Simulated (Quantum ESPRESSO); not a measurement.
# Carriers in Ba2SeO (invented, CuAu-ordered zincblende type), part 5 of 8

How do electrons and holes move in Ba2SeO (invented, CuAu-ordered zincblende type)? Find the band edges, their curvature and the transport coefficients against doping.

Quantum ESPRESSO 7.5; DFT PBE, scalar-relativistic, plane waves, GBRV ultrasoft pseudopotentials.

So far, gap on the ground-state mesh (eV): step 2 (a first look on a coarse mesh) 1.45; step 3 (relaxation) 1.83. The relaxed cell has a = 4.685, c = 6.542 Å (conventional setting).

## (6) Bands along a path

Eigenvalues along a path through the zone show the dispersion between the points of the mesh.

A path through the symmetry points, for the eye.

bands.in reads:

```
&CONTROL
  verbosity = 'high'
  calculation = 'bands'
  prefix      = 'x'
  outdir      = './tmp'
  pseudo_dir  = './pseudo'
/
&SYSTEM
  nbnd = 26
  ibrav       = 0
  nat         = 4
  ntyp        = 3
  ecutwfc     = 45.0
  ecutrho     = 270.0
  occupations = 'fixed'
/
&ELECTRONS
  diago_full_acc = .true.
  diago_thr_init = 1.0d-9
  conv_thr         = 1.0d-12
  mixing_beta      = 0.7
  electron_maxstep = 100
/
ATOMIC_SPECIES
 O      15.9990  O.upf
 Se     78.9710  Se.upf
 Ba    137.3270  Ba.upf
CELL_PARAMETERS angstrom
     4.685353978    0.000000000    0.000000000
     0.000000000    4.685353978    0.000000000
     0.000000000    0.000000000    6.542255405
ATOMIC_POSITIONS crystal
 O      0.000000000   0.000000000   0.000000000
 Se     0.500000000   0.500000000   0.500000000
 Ba     0.000000000   0.500000000   0.188431435
 Ba     0.500000000   0.000000000   0.811568565
K_POINTS crystal
 75
   0.000000000  0.000000000  0.000000000 1
   0.000000000  0.062500000  0.000000000 1
   0.000000000  0.125000000  0.000000000 1
   0.000000000  0.187500000  0.000000000 1
   0.000000000  0.250000000  0.000000000 1
   0.000000000  0.312500000  0.000000000 1
   0.000000000  0.375000000  0.000000000 1
   0.000000000  0.437500000  0.000000000 1
      [... 67 more points cut here ...]
```

Command:

```console
OMP_NUM_THREADS=1 mpirun -n 4 pw.x -nk 4 -in bands.in > bands.out
```

Output:

```text
[banner, memory and clock lines left out]
Program PWSCF v.7.5

     Atomic positions and unit cell read from directory:
     ./tmp/x.save/

     Message from routine setup:
     using ibrav=0 with symmetry is DISCOURAGED, use correct ibrav instead

     G-vector sticks info

     bravais-lattice index     =            0
     lattice parameter (alat)  =       8.8540  a.u.
     unit-cell volume          =     969.1900 (a.u.)^3
     number of atoms/cell      =            4
     number of atomic types    =            3
     number of electrons       =        32.00
     number of Kohn-Sham states=           26
     kinetic-energy cutoff     =      45.0000  Ry
     charge density cutoff     =     270.0000  Ry
     Exchange-correlation= SLA  PW   PBE  PBE
                           (   1   4   3   4   0   0   0)

     celldm(1)=   8.854036  celldm(2)=   0.000000  celldm(3)=   0.000000
     celldm(4)=   0.000000  celldm(5)=   0.000000  celldm(6)=   0.000000

     crystal axes: (cart. coord. in units of alat)
               a(1) = (   1.000000   0.000000   0.000000 )
               a(2) = (   0.000000   1.000000   0.000000 )
               a(3) = (   0.000000   0.000000   1.396320 )

     reciprocal axes: (cart. coord. in units 2 pi/alat)
               b(1) = (  1.000000  0.000000  0.000000 )
               b(2) = (  0.000000  1.000000  0.000000 )
               b(3) = (  0.000000  0.000000  0.716168 )

     PseudoPot. # 1 for O  read from file:
     ./pseudo/O.upf
     Pseudo is Ultrasoft + core correction, Zval =  6.0
     Using radial grid of  737 points,  5 beta functions with:
                l(1) =   0
                l(2) =   0
                l(3) =   1
                l(4) =   1
                l(5) =   2
     Q(r) pseudized with  8 coefficients,  rinner =    0.900   0.900   0.900
                                                       0.900   0.900

     PseudoPot. # 2 for Se read from file:
     ./pseudo/Se.upf
     Pseudo is Ultrasoft + core correction, Zval =  6.0
     Using radial grid of  877 points,  6 beta functions with:
                l(1) =   0
                l(2) =   0
                l(3) =   1
                l(4) =   1
                l(5) =   2
                l(6) =   2
     Q(r) pseudized with  8 coefficients,  rinner =    1.300   1.300   1.300
                                                       1.300   1.300

     PseudoPot. # 3 for Ba read from file:
     ./pseudo/Ba.upf
     Pseudo is Ultrasoft + core correction, Zval = 10.0
     Using radial grid of  907 points,  7 beta functions with:
                l(1) =   0
                l(2) =   0
                l(3) =   1
                l(4) =   1
                l(5) =   2
                l(6) =   2
                l(7) =   3
     Q(r) pseudized with  6 coefficients,  rinner =    1.700   1.700   1.700
                                                       1.700   1.700   1.700
                                                       1.700

     atomic species   valence    mass     pseudopotential
     O                 6.00    15.99900     O ( 1.00)
     Se                6.00    78.97100     Se( 1.00)
     Ba               10.00   137.32700     Ba( 1.00)

      8 Sym. Ops. (no inversion) found

   Cartesian axes

     site n.     atom                  positions (alat units)
         1        O      tau(   1) = (   0.0000000   0.0000000   0.0000000  )
         2        Se     tau(   2) = (   0.5000000   0.5000000   0.6981602  )
         3        Ba     tau(   3) = (   0.0000000   0.5000000   0.2631107  )
         4        Ba     tau(   4) = (   0.5000000   0.0000000   1.1332098  )

   Crystallographic axes

     site n.     atom                  positions (cryst. coord.)
         1        O      tau(   1) = (  0.0000000  0.0000000  0.0000000  )
         2        Se     tau(   2) = (  0.5000000  0.5000000  0.5000000  )
         3        Ba     tau(   3) = (  0.0000000  0.5000000  0.1884314  )
         4        Ba     tau(   4) = (  0.5000000  0.0000000  0.8115686  )

     number of k points=    75
                       cart. coord. in units 2pi/alat
        k(    1) = (   0.0000000   0.0000000   0.0000000), wk =   0.0266667
        k(    2) = (   0.0000000   0.0625000   0.0000000), wk =   0.0266667
        k(    3) = (   0.0000000   0.1250000   0.0000000), wk =   0.0266667
        k(    4) = (   0.0000000   0.1875000   0.0000000), wk =   0.0266667
        k(    5) = (   0.0000000   0.2500000   0.0000000), wk =   0.0266667
        k(    6) = (   0.0000000   0.3125000   0.0000000), wk =   0.0266667
        [...]

                       cryst. coord.
        k(    1) = (   0.0000000   0.0000000   0.0000000), wk =   0.0266667
        k(    2) = (   0.0000000   0.0625000   0.0000000), wk =   0.0266667
        k(    3) = (   0.0000000   0.1250000   0.0000000), wk =   0.0266667
        k(    4) = (   0.0000000   0.1875000   0.0000000), wk =   0.0266667
        k(    5) = (   0.0000000   0.2500000   0.0000000), wk =   0.0266667
        k(    6) = (   0.0000000   0.3125000   0.0000000), wk =   0.0266667
        [...]

     Dense  grid:    72509 G-vectors     FFT dimensions: (  48,  48,  72)

     Smooth grid:    39545 G-vectors     FFT dimensions: (  40,  40,  54)

     Dynamical RAM for                 wfc:       1.96 MB

     Dynamical RAM for     wfc (w. buffer):       1.96 MB

     Dynamical RAM for           str. fact:       3.32 MB

     Dynamical RAM for           local pot:       0.00 MB

     Dynamical RAM for          nlocal pot:       6.11 MB

     Dynamical RAM for                qrad:       7.39 MB

     Dynamical RAM for          rho,v,vnew:       7.12 MB

     Dynamical RAM for           G-vectors:       4.45 MB

     Dynamical RAM for          h,s,v(r/c):       0.12 MB

     Dynamical RAM for          <psi|beta>:       0.03 MB

     Dynamical RAM for                 psi:       3.92 MB

     Dynamical RAM for                hpsi:       3.92 MB

     Dynamical RAM for                spsi:       3.92 MB

     Dynamical RAM for      wfcinit/wfcrot:       3.94 MB

     Dynamical RAM for           addusdens:      98.74 MB

     The potential is recalculated from file :
     ./tmp/x.save/charge-density

     negative rho (up, down):  1.703E-01 0.000E+00
     Starting wfcs are   34 randomized atomic wfcs

     Band Structure Calculation
     Davidson diagonalization with overlap

     Computing kpt #:     1  of    19 on this pool

     Computing kpt #:     2  of    19 on this pool

     Computing kpt #:     3  of    19 on this pool

     Computing kpt #:     4  of    19 on this pool

     Computing kpt #:     5  of    19 on this pool

     Computing kpt #:     6  of    19 on this pool

     Computing kpt #:     7  of    19 on this pool

     Computing kpt #:     8  of    19 on this pool

     Computing kpt #:     9  of    19 on this pool

     Computing kpt #:    10  of    19 on this pool

     Computing kpt #:    11  of    19 on this pool

     Computing kpt #:    12  of    19 on this pool

     Computing kpt #:    13  of    19 on this pool

     Computing kpt #:    14  of    19 on this pool

     Computing kpt #:    15  of    19 on this pool

     Computing kpt #:    16  of    19 on this pool
     c_bands:  1 eigenvalues not converged

     Computing kpt #:    17  of    19 on this pool

     Computing kpt #:    18  of    19 on this pool

     Computing kpt #:    19  of    19 on this pool

     ethr =  1.00E-09,  avg # of iterations = 45.2

     End of band structure calculation

          k = 0.0000 0.0000 0.0000 (  4911 PWs)   bands (ev):

   -21.5909 -21.4895 -10.5320  -7.2593  -6.9924  -6.9924  -6.6958  -6.5733
    -6.5733  -5.2940   3.2326   3.5806   3.6497   3.6497   4.5209   4.5209
     6.3527   7.7763   8.6665   9.6271  10.1822  10.1822  10.8058  11.4114
    11.4906  12.0159

          k = 0.0000 0.0625 0.0000 (  4937 PWs)   bands (ev):

   -21.5894 -21.4900 -10.5405  -7.2673  -7.0070  -6.9896  -6.6962  -6.5750
    -6.5532  -5.2858   3.2333   3.5874   3.6525   3.6577   4.4927   4.5130
     6.4066   7.8065   8.6573   9.4983  10.2318  10.2754  10.7879  11.4380
    11.5197  11.9374

          k = 0.0000 0.1250 0.0000 (  4959 PWs)   bands (ev):

   -21.5852 -21.4914 -10.5644  -7.2892  -7.0434  -6.9812  -6.6970  -6.5800
    -6.5011  -5.2640   3.2347   3.6082   3.6607   3.6819   4.4197   4.4908
     6.5438   7.9061   8.6488   9.2604  10.3452  10.3847  10.7412  11.5110
    11.6306  11.7567

          k = 0.0000 0.1875 0.0000 (  4953 PWs)   bands (ev):

   -21.5784 -21.4939 -10.5999  -7.3225  -7.0856  -6.9682  -6.6992  -6.5880
    -6.4318  -5.2348   3.2394   3.6394   3.6729   3.7224   4.3214   4.4578
     6.7172   8.0939   8.6702   9.0243  10.3833  10.4010  10.7383  11.4919
    11.6606  11.7716

     [... levels at further points cut ...]
          k = 0.5000 0.5000 0.3581 (  4960 PWs)   bands (ev):

   -21.5136 -21.5136 -10.9422  -7.5510  -7.2860  -6.8858  -6.8858  -6.5936
    -5.8386  -5.0881   3.5933   3.5933   3.9141   3.9141   4.1231   4.4455
     7.6385   8.1593   8.1593   8.2301  10.3685  10.8258  10.8258  11.3332
    12.3135  12.8959

     XML data file, pseudopotentials, collected wavefunctions
```

It took 42 s on 4 MPI ranks of Arm Neoverse V1, shared host; peak memory 0.16 GiB; 2.8 min of CPU time.

The electronic bands at the labelled points (eV, zero at the Fermi or highest occupied level of the dense run; v1 is the highest filled band, c1 the lowest empty one):

| point | v4 | v3 | v2 | v1 | c1 | c2 | c3 | c4 |
| --- | --- | --- | --- | --- | --- | --- | --- | --- |
| Γ | -0.87 | -0.87 | 0.00 | 0.00 | 1.83 | 3.25 | 4.15 | 5.11 |
| halfway | -0.83 | -0.75 | -0.31 | -0.10 | 2.38 | 3.85 | 4.21 | 4.30 |
| X | -0.80 | -0.68 | -0.59 | -0.20 | 3.05 | 3.94 | 4.36 | 4.77 |
| halfway | -0.67 | -0.59 | -0.25 | -0.18 | 2.99 | 4.00 | 4.02 | 4.75 |
| M | -0.42 | -0.31 | -0.31 | -0.08 | 3.14 | 3.62 | 4.33 | 4.33 |
| halfway | -0.77 | -0.54 | -0.30 | -0.21 | 2.66 | 3.94 | 4.12 | 4.44 |
| Γ | -0.87 | -0.87 | 0.00 | 0.00 | 1.83 | 3.25 | 4.15 | 5.11 |
| halfway | -0.79 | -0.79 | -0.12 | -0.12 | 2.41 | 3.38 | 4.40 | 5.19 |
| Z | -0.67 | -0.67 | -0.28 | -0.28 | 3.14 | 3.73 | 4.27 | 4.87 |
| halfway | -0.74 | -0.60 | -0.50 | -0.30 | 3.30 | 3.69 | 4.66 | 5.07 |
| R | -0.74 | -0.73 | -0.60 | -0.32 | 3.02 | 4.52 | 4.78 | 4.94 |
| halfway | -0.66 | -0.63 | -0.42 | -0.29 | 2.98 | 4.05 | 4.10 | 4.33 |
| A | -0.61 | -0.61 | -0.40 | -0.07 | 3.12 | 3.64 | 3.64 | 3.71 |
| halfway | -0.76 | -0.55 | -0.47 | -0.40 | 3.15 | 4.03 | 4.44 | 4.59 |
| Z | -0.67 | -0.67 | -0.28 | -0.28 | 3.14 | 3.73 | 4.27 | 4.87 |
| jump to X | -0.80 | -0.68 | -0.59 | -0.20 | 3.05 | 3.94 | 4.36 | 4.77 |
| halfway | -0.80 | -0.69 | -0.60 | -0.26 | 3.05 | 4.34 | 4.39 | 4.85 |
| R | -0.74 | -0.73 | -0.60 | -0.32 | 3.02 | 4.52 | 4.78 | 4.94 |
| jump to M | -0.42 | -0.31 | -0.31 | -0.08 | 3.14 | 3.62 | 4.33 | 4.33 |
| halfway | -0.41 | -0.41 | -0.41 | -0.08 | 3.13 | 3.66 | 3.96 | 3.96 |
| A | -0.61 | -0.61 | -0.40 | -0.07 | 3.12 | 3.64 | 3.64 | 3.71 |

The path shows a direct gap of 1.83 eV (valence top at Γ, conduction bottom at Γ).

[end of part 5 of 8]

[Launcher and loader lines and one remark on files are left out of these logs.]

[Logs are printed without paths, hosts, clocks, repeated set-up lines and the standing remarks that a program may print on its own settings, such as how far it seeks lower states.]

[Hosts, paths, dates, database ids (printed as entryN), source tags and the programs' standing remarks are cut or masked in the printed files.]
